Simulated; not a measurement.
Records of electronic-structure calculations.

```cif
data_ir16au
_symmetry_space_group_name_H-M 'P 1'
_symmetry_Int_Tables_number 1
_cell_length_a 5.4306
_cell_length_b 4.7030
_cell_length_c 26.0010
_cell_angle_alpha 90.000
_cell_angle_beta 90.000
_cell_angle_gamma 90.000
_cell_volume 664.07
loop_
_atom_site_label
_atom_site_type_symbol
_atom_site_fract_x
_atom_site_fract_y
_atom_site_fract_z
_atom_site_occupancy
Ir1 Ir 0.00000 0.00000 0.32691 1
Ir2 Ir 0.25000 0.50000 0.32691 1
Ir3 Ir 0.50000 0.00000 0.32691 1
Ir4 Ir 0.75000 0.50000 0.32691 1
Ir5 Ir 0.00000 0.66667 0.41218 1
Ir6 Ir 0.25000 0.16667 0.41218 1
Ir7 Ir 0.50000 0.66667 0.41218 1
Ir8 Ir 0.75000 0.16667 0.41218 1
Ir9 Ir 0.00004 0.33339 0.49607 1
Ir10 Ir 0.25000 0.82966 0.49681 1
Ir11 Ir 0.49996 0.33339 0.49607 1
Ir12 Ir 0.75000 0.83614 0.49770 1
Ir13 Ir 0.99599 0.99801 0.58059 1
Ir14 Ir 0.25000 0.50362 0.58042 1
Ir15 Ir 0.50401 0.99801 0.58059 1
Ir16 Ir 0.75000 0.49990 0.57997 1
Au17 Au 0.25000 0.16624 0.66398 1
_calc_subject 'Simulated STM of Ir(111)-c(4x2)-Au, fcc site'
_calc_method 'plane-wave DFT, r2SCAN, built-in PAW; Tersoff-Hamann images (and 1 further level or step)'
_calc_program 'unnamed code'
_calc_settings_of_one_run 'cutoff 500 eV, 12×14×1 k-mesh, Fermi-Dirac occupations, smearing width 0.05 eV, surface Ir(111)-c(4x2)-Au, fcc site, biases (-0.1, -0.5, -1, 0.1, 0.5, 1) V, heights (2.5, 4) Å, PAW set soft 2'
_calc_cost '4 runs, 36 min in all on 4 threads of Arm Neoverse V2, shared host (the runs of this entry)'
_calc_notes 'The program’s warnings: xc potential rough in thin density. Windows of 0.1 eV or less hold few states of the mesh, so their images are sensitive to sampling. The in-plane cell was held at the value typed in, not relaxed. Spin-orbit coupling is left out, which matters for the bands of elements this heavy.'
_calc_work_function '4.29 eV'
_calc_filled_states_sample_bias_minus_0p1_v_setpoint_the_mean_density_at_4_a 'corrugation 1.3 Å, highest over Au'
_calc_filled_states_sample_bias_minus_0p5_v_setpoint_the_mean_density_at_4_a 'corrugation 1.0 Å, highest over Au'
_calc_filled_states_sample_bias_minus_1_v_setpoint_the_mean_density_at_4_a 'corrugation 1.0 Å, highest over Au'
_calc_empty_states_sample_bias_plus_0p1_v_setpoint_the_mean_density_at_4_a 'corrugation 1.1 Å, highest over Au'
_calc_empty_states_sample_bias_plus_0p5_v_setpoint_the_mean_density_at_4_a 'corrugation 1.0 Å, highest over Au'
_calc_empty_states_sample_bias_plus_1_v_setpoint_the_mean_density_at_4_a 'corrugation 1.1 Å, highest over Au'
```

[Logs are printed without paths, hosts, clocks, repeated set-up lines and the standing remarks that a program may print on its own settings, such as how far it seeks lower states.]

[Hosts, paths, dates, database ids (printed as entryN), source tags and the programs' standing remarks are cut or masked in the printed files.]
